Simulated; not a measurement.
**ZrGe2P4 monolayer in a perpendicular field**

Aim: how the ZrGe2P4 monolayer screens a field along its normal, and what the field does to its bands. A positive field points along +c.

Calculated with an electronic-structure code; plane-wave DFT, PBE-D3(BJ), built-in PAW, in the first sound run; inputs show where later runs differ.

## 1. Set-up

The cell holds 7 atoms: 4 P, 2 Ge and 1 Zr. Cell: a = 3.580 Å, b = 3.580 Å, c = 49.243 Å, α = 90.0°, β = 90.0°, γ = 120.0°. Vacuum lies along c.

## 2. Relaxation

The starting cell is a guess, so the in-plane lattice and the atoms are relaxed first, with the slab cut off from its images along the normal.

input.yaml

```yaml
crystal:
  lattice:
    - [3.58, 0.0, 0.0]
    - [-1.79, 3.1003709455, 0.0]
    - [0.0, 0.0, 49.2434893957]
  atoms:
    - { symbol: P, position: [0.0, 0.0, 0.4071604236] }
    - { symbol: Ge, position: [0.3333333333, 0.6666666667, 0.4224633457] }
    - { symbol: P, position: [0.3333333333, 0.6666666667, 0.4671393024] }
    - { symbol: Zr, position: [0.0, 0.0, 0.5] }
    - { symbol: P, position: [0.3333333333, 0.6666666667, 0.5328606976] }
    - { symbol: Ge, position: [0.3333333333, 0.6666666667, 0.5775366543] }
    - { symbol: P, position: [0.0, 0.0, 0.5928395764] }
  periodic: [true, true, false]
kpoints:
  mp_grid: { grid: [12, 12, 1] }
hamiltonian:
  xc: pbe
  dispersion: d3bj
scf:
  occupations: { method: fermi_dirac, width: 0.05 }
  convergence: { dr2_threshold: 1.0e-09 }
relax:
  f_tol: 0.004
  max_steps: 90
  cell: {}
output:
  write_potential: true
  write_density: true
  volumetric_format: npy
```

Run with:

```
$ dft run input.yaml --threads 4 --pin off --max-ram 6144MiB --backend cpu --events-out ev --progress --plain --runs-dir out
```

Numbers of over 12 decimals in the logs are rounded to 6 here.

The program printed:

```text
Warning: relax.cell: scf.convergence.dr2_threshold = 1e-9 eV is looser than the 1.9100988191e-10 eV advised for a relaxation that steers and ends on the stress (1e-10 eV for each atom of the cell: 7, times the square of relax.cell.stress_2d_tol = 0.05 N/m over 19.1 Å (the atoms' height at the walk's start and 5 Å past either face), 2.612e-2 GPa, over a crystal's default 0.05). What an SCF threshold leaves in a stress goes as its square root, and in the free energy as the threshold itself, and one threshold admits the most on a small cell: [figures from the program's tests cut] Set scf.convergence.dr2_threshold to 1.9100988191e-10 eV or tighter. [rest of the remark cut]
Engine: dft, aarch64-unknown-linux-gnu
Pseudopotentials: kind: paw
Pseudopotential: P, paw, valence charge 5, recommended cutoff 420 eV (normal), P.paw
Pseudopotential: Ge, paw, valence charge 14, recommended cutoff 420 eV (normal), Ge.paw
Pseudopotential: Zr, paw, valence charge 12, recommended cutoff 420 eV (normal), Zr.paw
Functional definition: PBE
  parameter kappa = 0.804
  parameter beta = 0.066725
  exchange = pbe_x(kappa = kappa, mu = beta*pi^2/3)
  correlation = pbe_c(beta = beta)
Crystal: 7 atoms, lattice volume = 546.570 Å³
Basis set: ecut = 420 eV, 10515 PW (Γ), exchange–correlation on 48×48×720 points (8 copies of the dense FFT grid, shifted against one another)
Bands: 37, of which v1, the nominal top of the filled ones, is band 30 counted from 1 (29 counted from 0)
Symmetry: 12 space group operations
Space group: P-6m2 (ITA 187), of the structure as read, at distance tolerance 8.2e-5 Å
k-points: 19 of 144 (time reversal used)
Non-local potential: P, projectors of the file, l = 0: 2, l = 1: 2, l = 2: 2
Non-local potential: Ge, projectors of the file, l = 0: 2, l = 1: 2, l = 2: 3, l = 3: 1
Non-local potential: Zr, projectors of the file, l = 0: 3, l = 1: 2, l = 2: 2, l = 3: 2
PAW form: soft (Blöchl's): semilocal exchange-correlation on the pseudo side does not see the compensation charge
PAW one-centre angular grid: P, 110 points (default); XC on 64 Gauss nodes
PAW one-centre angular grid: Ge, 590 points (default); XC on 64 Gauss nodes
PAW one-centre angular grid: Zr, 590 points (default); XC on 64 Gauss nodes
Initial density: superposition of atomic densities (neutral atoms: chi_scale 0, normalization atom), corrected by the library's trained network
Initial wavefunctions: pseudopotential atomic-orbital guess
Functional: x = pbe(κ = 0.804, μ = 0.219515), c = pbe(β = 0.066725)
SCF iter   1: F=—  HF=-15799.296470 eV  |F-HF|=—  |Δ(HF+E_count)|=         —  Δρ=2.81e-3  dr2=3.08e-1  ethr=1.77e-3  ⟨swp⟩=13.6  Hψ=4763  notcnv=0  defer=8
preconditioner: auto → LDOS  [metal: Δε(μ)=0.077 eV  Ē_g=8.123 eV  σ=0.050 eV  W_gap=0.33  n_scr=28 (ndim 8)  ℏωp=9.0 eV  f_vac=0.732  D(μ)=1.65/eV (n_scr^D=10)  β→1.0]
SCF iter   2: F=—  HF=-15799.307174 eV  |F-HF|=—  |Δ(HF+E_count)|=   1.07e-2  Δρ=2.71e-3  dr2=4.04e-1  ethr=5.13e-4  ⟨swp⟩=4.4  Hψ=1449  notcnv=0  defer=23
SCF iter   3: F=—  HF=-15799.263888 eV  |F-HF|=—  |Δ(HF+E_count)|=   4.33e-2  Δρ=3.54e-4  dr2=1.00e-3  ethr=5.13e-4  ⟨swp⟩=3.2  Hψ=1063  notcnv=0  defer=23
SCF iter   4: F=—  HF=-15799.264815 eV  |F-HF|=—  |Δ(HF+E_count)|=   9.26e-4  Δρ=2.18e-4  dr2=1.07e-3  ethr=1.67e-6  ⟨swp⟩=3.9  Hψ=1861  notcnv=0  defer=20
SCF iter   5: F=—  HF=-15799.264583 eV  |F-HF|=—  |Δ(HF+E_count)|=   2.31e-4  Δρ=7.25e-5  dr2=7.32e-5  ethr=1.67e-6  ⟨swp⟩=2.9  Hψ=1121  notcnv=0  defer=20
SCF iter   6: F=—  HF=-15799.264537 eV  |F-HF|=—  |Δ(HF+E_count)|=   4.59e-5  Δρ=2.49e-5  dr2=1.51e-5  ethr=1.22e-7  ⟨swp⟩=2.9  Hψ=1325  notcnv=0  defer=20
SCF iter   7: F=—  HF=-15799.264534 eV  |F-HF|=—  |Δ(HF+E_count)|=   3.49e-6  Δρ=9.43e-6  dr2=1.75e-6  ethr=2.52e-8  ⟨swp⟩=3.2  Hψ=1300  notcnv=0  defer=20
SCF iter   8: F=—  HF=-15799.264561 eV  |F-HF|=—  |Δ(HF+E_count)|=   2.69e-5  Δρ=3.15e-6  dr2=1.53e-7  ethr=2.92e-9  ⟨swp⟩=3.5  Hψ=1510  notcnv=0  defer=20
SCF iter   9: F=—  HF=-15799.264561 eV  |F-HF|=—  |Δ(HF+E_count)|=   2.99e-8  Δρ=9.82e-7  dr2=7.74e-9  ethr=2.54e-10  ⟨swp⟩=3.3  Hψ=1575  notcnv=0  defer=20
SCF iter  10: F=-15799.264561 eV  HF=-15799.264561 eV  |F-HF|=5.93e-9  |Δ(HF+E_count)|=   8.75e-9  Δρ=3.30e-7  dr2=4.09e-10  ethr=1.67e-12  ⟨swp⟩=12.5  Hψ=6113  notcnv=0
SCF 1 converged in 10 iterations: F = -15799.264561 eV  dr2 = 4.09e-10
  greatest PAW one-centre occupation: 0.998 electrons in one spin orbital (limit 2), on the Ge atom at site 5 (counted from 0), in its partial waves of l = 2
relax step   1: F+E_penalty+E_count = -15799.26456085 eV  Δ(F+E_penalty+E_count) = +0.000e0 eV  max|allowed force component| = 3.187e0 eV/Å  Δτ_max = 0.0000 Å  P = +12.395 N/m  Ω = 546.570 Å³  fix = [c, alpha, beta]  reactions: c +0.000 N/m  (10 SCF iters, accepted)
Crystal: 7 atoms, lattice volume = 550.632 Å³
Basis set: ecut = 420 eV, 10569 PW (Γ), exchange–correlation on 48×48×720 points (8 copies of the dense FFT grid, shifted against one another)
Initial density: handed on by an earlier stage of this run
Initial wavefunctions: those handed on with the density
iter 1 solved again at ethr=5.73e-4 eV; its pass at ethr=3.10e-3 eV (dr2=3.44e-1 eV) is discarded
SCF iter   1: F=—  HF=-15800.533146 eV  |F-HF|=—  |Δ(HF+E_count)|=         —  Δρ=5.85e-3  dr2=3.40e-1  ethr=5.73e-4  ⟨swp⟩=2.4  Hψ=5674  notcnv=0
preconditioner: auto → LDOS  [metal: Δε(μ)=0.010 eV  Ē_g=7.899 eV  σ=0.050 eV  W_gap=0.05  n_scr=28 (ndim 8)  ℏωp=9.0 eV  f_vac=0.726  D(μ)=1.45/eV (n_scr^D=10)  β→1.0]
SCF iter   2: F=—  HF=-15800.534682 eV  |F-HF|=—  |Δ(HF+E_count)|=   1.54e-3  Δρ=4.18e-3  dr2=3.58e-1  ethr=5.67e-4  ⟨swp⟩=6.3  Hψ=1956  notcnv=0  defer=1
SCF iter   3: F=—  HF=-15800.459699 eV  |F-HF|=—  |Δ(HF+E_count)|=   7.50e-2  Δρ=1.08e-3  dr2=2.94e-2  ethr=5.67e-4  ⟨swp⟩=4.1  Hψ=1483  notcnv=0  defer=26
SCF iter   4: F=—  HF=-15800.455699 eV  |F-HF|=—  |Δ(HF+E_count)|=   4.00e-3  Δρ=3.75e-4  dr2=3.72e-3  ethr=4.89e-5  ⟨swp⟩=3.0  Hψ=1327  notcnv=0  defer=26
SCF iter   5: F=—  HF=-15800.455185 eV  |F-HF|=—  |Δ(HF+E_count)|=   5.14e-4  Δρ=1.17e-4  dr2=7.27e-5  ethr=6.20e-6  ⟨swp⟩=2.8  Hψ=1117  notcnv=0  defer=26
SCF iter   6: F=—  HF=-15800.455170 eV  |F-HF|=—  |Δ(HF+E_count)|=   1.53e-5  Δρ=4.43e-5  dr2=1.17e-5  ethr=1.21e-7  ⟨swp⟩=3.1  Hψ=1506  notcnv=0  defer=26
SCF iter   7: F=—  HF=-15800.455179 eV  |F-HF|=—  |Δ(HF+E_count)|=   9.09e-6  Δρ=1.78e-5  dr2=1.83e-6  ethr=1.96e-8  ⟨swp⟩=2.8  Hψ=1371  notcnv=0  defer=26
SCF iter   8: F=—  HF=-15800.455204 eV  |F-HF|=—  |Δ(HF+E_count)|=   2.51e-5  Δρ=5.01e-6  dr2=1.17e-7  ethr=3.05e-9  ⟨swp⟩=3.1  Hψ=1545  notcnv=0  defer=26
[...]
SCF iter   8: F=—  HF=-15800.626251 eV  |F-HF|=—  |Δ(HF+E_count)|=   2.92e-5  Δρ=3.78e-6  dr2=1.05e-7  ethr=1.75e-9  ⟨swp⟩=3.3  Hψ=1549  notcnv=0  defer=22
SCF iter   9: F=—  HF=-15800.626251 eV  |F-HF|=—  |Δ(HF+E_count)|=   7.21e-8  Δρ=1.13e-6  dr2=8.06e-9  ethr=1.76e-10  ⟨swp⟩=3.0  Hψ=1437  notcnv=0  defer=22
SCF iter  10: F=-15800.626251 eV  HF=-15800.626251 eV  |F-HF|=1.76e-9  |Δ(HF+E_count)|=   8.73e-9  Δρ=3.28e-7  dr2=8.35e-10  ethr=1.67e-12  ⟨swp⟩=12.7  Hψ=5945  notcnv=0
SCF 3 converged in 10 iterations: F = -15800.626251 eV  dr2 = 8.35e-10
relax step   3: F+E_penalty+E_count = -15800.62625100 eV  Δ(F+E_penalty+E_count) = -1.710e-1 eV  max|allowed force component| = 1.876e-1 eV/Å  Δτ_max = 0.1265 Å  P = +1.231 N/m  Ω = 567.253 Å³  energy of the carried Pulay correction = -9.276e-4 eV  fix = [c, alpha, beta]  reactions: c +0.000 N/m  (10 SCF iters, accepted)
[...]
relax step   4: F+E_penalty+E_count = -15800.63922934 eV  Δ(F+E_penalty+E_count) = -1.298e-2 eV  max|allowed force component| = 5.414e-2 eV/Å  Δτ_max = 0.0371 Å  P = +0.058 N/m  Ω = 577.279 Å³  energy of the carried Pulay correction = -1.365e-3 eV  fix = [c, alpha, beta]  reactions: c +0.000 N/m  (9 SCF iters, accepted)
[...]
relax step   5: F+E_penalty+E_count = -15800.63947723 eV  Δ(F+E_penalty+E_count) = -2.479e-4 eV  max|allowed force component| = 1.018e-2 eV/Å  Δτ_max = 0.0037 Å  P = -0.008 N/m  Ω = 577.864 Å³  energy of the carried Pulay correction = -1.390e-3 eV  fix = [c, alpha, beta]  reactions: c -0.000 N/m  (7 SCF iters, accepted)
[...]
relax step   6: F+E_penalty+E_count = -15800.63948430 eV  Δ(F+E_penalty+E_count) = -7.067e-6 eV  max|allowed force component| = 6.410e-4 eV/Å  Δτ_max = 0.0008 Å  P = -0.004 N/m  Ω = 577.864 Å³  energy of the carried Pulay correction = -1.390e-3 eV  fix = [c, alpha, beta]  reactions: c -0.000 N/m  (6 SCF iters, accepted)
Basis set: ecut = 420 eV, 11289 PW (Γ), exchange–correlation on 50×50×720 points (8 copies of the dense FFT grid, shifted against one another)
Initial wavefunctions: pseudopotential atomic-orbital guess (no wavefunctions were taken with the density)
iter 1 solved again at ethr=3.30e-7 eV; its pass at ethr=3.10e-3 eV (dr2=1.98e-4 eV) is discarded
SCF iter   1: F=—  HF=-15800.611964 eV  |F-HF|=—  |Δ(HF+E_count)|=         —  Δρ=4.64e-4  dr2=3.60e-5  ethr=3.30e-7  ⟨swp⟩=5.4  Hψ=7575  notcnv=0
preconditioner: auto → LDOS  [metal: Δε(μ)=0.052 eV  Ē_g=7.624 eV  σ=0.050 eV  W_gap=0.25  n_scr=28 (ndim 8)  ℏωp=8.7 eV  f_vac=0.723  D(μ)=0.70/eV (n_scr^D=6)  β→1.0]
SCF iter   2: F=—  HF=-15800.641293 eV  |F-HF|=—  |Δ(HF+E_count)|=   2.93e-2  Δρ=2.76e-5  dr2=5.74e-5  ethr=5.99e-8  ⟨swp⟩=4.1  Hψ=1467  notcnv=0
SCF iter   3: F=—  HF=-15800.641294 eV  |F-HF|=—  |Δ(HF+E_count)|=   4.03e-7  Δρ=3.91e-5  dr2=6.45e-5  ethr=5.99e-8  ⟨swp⟩=2.9  Hψ=1086  notcnv=0
SCF iter   4: F=—  HF=-15800.641232 eV  |F-HF|=—  |Δ(HF+E_count)|=   6.13e-5  Δρ=1.50e-5  dr2=6.03e-6  ethr=5.99e-8  ⟨swp⟩=2.3  Hψ=897  notcnv=0
SCF iter   5: F=—  HF=-15800.641272 eV  |F-HF|=—  |Δ(HF+E_count)|=   4.00e-5  Δρ=5.12e-6  dr2=1.10e-6  ethr=1.00e-8  ⟨swp⟩=2.9  Hψ=1130  notcnv=0
SCF iter   6: F=—  HF=-15800.641309 eV  |F-HF|=—  |Δ(HF+E_count)|=   3.70e-5  Δρ=1.41e-6  dr2=2.05e-8  ethr=1.84e-9  ⟨swp⟩=2.4  Hψ=929  notcnv=0
SCF iter   7: F=—  HF=-15800.641310 eV  |F-HF|=—  |Δ(HF+E_count)|=   2.88e-7  Δρ=5.86e-7  dr2=2.02e-9  ethr=3.42e-11  ⟨swp⟩=3.3  Hψ=1540  notcnv=0
SCF iter   8: F=-15800.641310 eV  HF=-15800.641310 eV  |F-HF|=1.22e-10  |Δ(HF+E_count)|=   1.05e-8  Δρ=2.12e-7  dr2=4.83e-10  ethr=1.67e-12  ⟨swp⟩=15.2  Hψ=6136  notcnv=0
SCF 7 converged in 8 iterations: F = -15800.641310 eV  dr2 = 4.83e-10
relax step   7: F+E_penalty+E_count = -15800.64130965 eV  Δ(F+E_penalty+E_count) = -1.825e-3 eV  max|allowed force component| = 6.902e-4 eV/Å  Δτ_max = 0.0000 Å  P = +0.025 N/m  Ω = 577.864 Å³  fix = [c, alpha, beta]  reactions: c +0.000 N/m  stress off target by 2.51e-2 N/m on what of the cell is left free  SCF on the basis re-selected at this cell (its energy is not comparable with the rows above)  (8 SCF iters)
basis re-selected at this cell: Δ(F+E_penalty+E_count) = -1.825e-3 eV, ΔP = +0.029 N/m vs the last step (what re-selecting the basis moved, of the pressure what is left beyond the Pulay correction that the steps carried, after the strain that the cell walked since its last selection, with what the two solves' SCF thresholds leave and, on support functions, any second-order correction that the steps lacked; it is no measure of the basis error at this ecutwfc). The dense FFT grid was sized anew with the basis: this SCF ran on 25×25×360 points, the steps before it on 24×24×360, so part of this shift can come from that change (see relax.cell in the input reference). [rest of the remark cut]
SCF converged after 8 iterations
Free energy (F): -15800.641310 eV
Harris-Foulkes:  -15800.641310 eV  (|F-HF|=1.22e-10)
Internal energy: -15800.634979 eV  (E = F + TS)
E sigma→0 (E₀):  -15800.638145 eV
Entropy (-TS):   -0.006330 eV (-0.904 meV/atom)
Fermi energy:    -5.576519 eV
--- Per-component energies (eV) ---
  E_band       = -1235.591781
  E_kinetic    = 836.437415
  E_local      = -240183.790950  (includes V_loc(G=0)·N_el)
  E_nonlocal   = 1054.213331
  E_hartree    = 119179.418427
  E_xc         = -558.274520
  E_vxc        = -562.465154  (∫ρ·V_xc dr)
  E_paw        = -9272.770569  (= ΣΔE_a)
  E_vpaw       = -738.827413  (= ΣTr[D̂ρ^β])
  E_aug_tail   = 0.000668  (compensation charges beyond the density's cutoff)
  E_ewald      = 113146.311611
  E_disp       = -2.180393  (pairwise vdW)
  E_smearing   = -0.006330  (= −TS)
  E_closure    = 0.000000  (closes the sum)
  Σ components = -15800.641310   (vs F -15800.641310, Δ=0.00e0)
--- Forces (eV/Å), atoms counted from 1 ---
  atom   1  P      0.00000000    -0.00000000     0.00032919
  atom   2  Ge     0.00000000    -0.00000000    -0.00061289
  atom   3  P     -0.00000000    -0.00000000     0.00069023
  atom   4  Zr     0.00000000    -0.00000000     0.00000000
  atom   5  P      0.00000000    -0.00000000    -0.00069023
  atom   6  Ge    -0.00000000     0.00000000     0.00061289
  atom   7  P      0.00000000    -0.00000000    -0.00032919
  max |Σ_I F_I| component: 5.00e-16 eV/Å
--- 2D stress c σ (N/m, compression-positive) ---
        0.025090       0.000000       0.000000
        0.000000       0.025090      -0.000000
        0.000000      -0.000000       0.000000
  P = ½ c Tr σ = 0.0251 N/m
--- Band table (eV; the first three rows and the last of 19) ---
  k-point 0: bands = [... 26 lower, -6.3080, -6.0993, -5.6112, -5.6112, -4.7364, -3.7571, -3.3952, -2.4633, ... 3 higher]
  k-point 1: bands = [... 26 lower, -6.4357, -6.1884, -5.7353, -5.7307, -4.6038, -3.2312, -3.0816, -2.4789, ... 3 higher]
  k-point 2: bands = [... 26 lower, -6.5248, -6.4243, -6.0336, -6.0323, -4.7053, -3.2237, -3.2176, -2.2768, ... 3 higher]
  k-point 18: bands = [... 26 lower, -7.8684, -7.6527, -6.7068, -5.9459, -4.1325, -3.6998, -3.0496, -2.8681, ... 3 higher]
  the weakly bound empty levels are not read free of the cell's end (no_gap_told)
--- Relaxed structure (6 steps of the walk, 6 accepted, 1 SCFs on fresh bases) ---
  F+E_penalty+E_count = -15800.64130965 eV   max|allowed force component| = 6.902e-4 eV/Å   (the final SCF, on the basis selected at the relaxed cell)
  cell:  # Å, volume = 577.8643 Å³
    - [3.681062, 5.6100949265088745e-18, 0]
    - [-1.840531, 3.187894, 0]
    - [0, 0, 49.2434893957]
  atoms:
    - { symbol: P, position: [1.2065274496424726e-17, -5.135725556199063e-17, 0.401300] }
    - { symbol: Ge, position: [0.333333, 0.666667, 0.422451] }
    - { symbol: P, position: [0.333333, 0.666667, 0.469490] }
    - { symbol: Zr, position: [1.0573552618554972e-17, -5.135725556199062e-17, 0.5] }
    - { symbol: P, position: [0.333333, 0.666667, 0.530510] }
    - { symbol: Ge, position: [0.333333, 0.666667, 0.577549] }
    - { symbol: P, position: [9.08183074068523e-18, -5.135725556199063e-17, 0.598700] }
```

Run time: 84 s. Hardware: 4 threads of Arm Neoverse V1, shared host; peak memory 1.1 GiB; 5.5 min of CPU time.

Relaxation path:

```
step  energy less that of the first step (eV)  largest force component (eV/Å)  volume (Å³)
   1                                   0.0000                          3.1872       546.57
   2                                  -1.1906                          0.7486       550.63
   3                                  -1.3617                          0.1876       567.25
   4                                  -1.3747                          0.0541       577.28
   5                                  -1.3749                          0.0102       577.86
   6                                  -1.3749                          0.0006       577.86
  7*                                  -1.3767                          0.0007       577.86
```

Relaxation steps marked * repeat the geometry before them on a plane-wave basis chosen anew for their cell, so energy and pressure can jump there.

The run keeps the 12 symmetry operations that it works with, so distortions that break them were not tested.

```
cell as run  before  after  change
      a (Å)   3.580  3.681  +2.8 %
      b (Å)   3.580  3.681  +2.8 %
```

The atoms that moved most (Å, along periodic axes as changes of fractional coordinates times the final cell, across vacuum about the mean position):

```
atom     dx     dy      dz  length
  P1  0.000  0.000  -0.289   0.289
  P7  0.000  0.000   0.289   0.289
  P5  0.000  0.000  -0.116   0.116
  P3  0.000  0.000   0.116   0.116
```

Final coordinates:

```cif
data_structure
_symmetry_space_group_name_H-M 'P 1'
_symmetry_Int_Tables_number 1
_cell_length_a 3.6811
_cell_length_b 3.6811
_cell_length_c 49.2435
_cell_angle_alpha 90.000
_cell_angle_beta 90.000
_cell_angle_gamma 120.000
_cell_volume 577.86
loop_
_atom_site_label
_atom_site_type_symbol
_atom_site_fract_x
_atom_site_fract_y
_atom_site_fract_z
_atom_site_occupancy
P1 P 0.00000 0.00000 0.40130 1
Ge2 Ge 0.33333 0.66667 0.42245 1
P3 P 0.33333 0.66667 0.46949 1
Zr4 Zr 0.00000 0.00000 0.50000 1
P5 P 0.33333 0.66667 0.53051 1
Ge6 Ge 0.33333 0.66667 0.57755 1
P7 P 0.00000 0.00000 0.59870 1
```

This step gave:

| Property | Result |
| --- | --- |
| energy at zero smearing | -15800.6381 eV |

The lattice constant a goes from 3.580 to 3.681 Å.

(Continued in part 2 of 4.)

[Logs are printed without paths, hosts, clocks, repeated set-up lines and the standing remarks that a program may print on its own settings, such as how far it seeks lower states.]

[Hosts, paths, dates, database ids (printed as entryN), source tags and the programs' standing remarks are cut or masked in the printed files.]

[Maps of the electrostatic potential energy from the program leave out the sawtooth potential of an applied field or a dipole correction, so their vacuum need not be flat; planar profiles and work functions include it.]
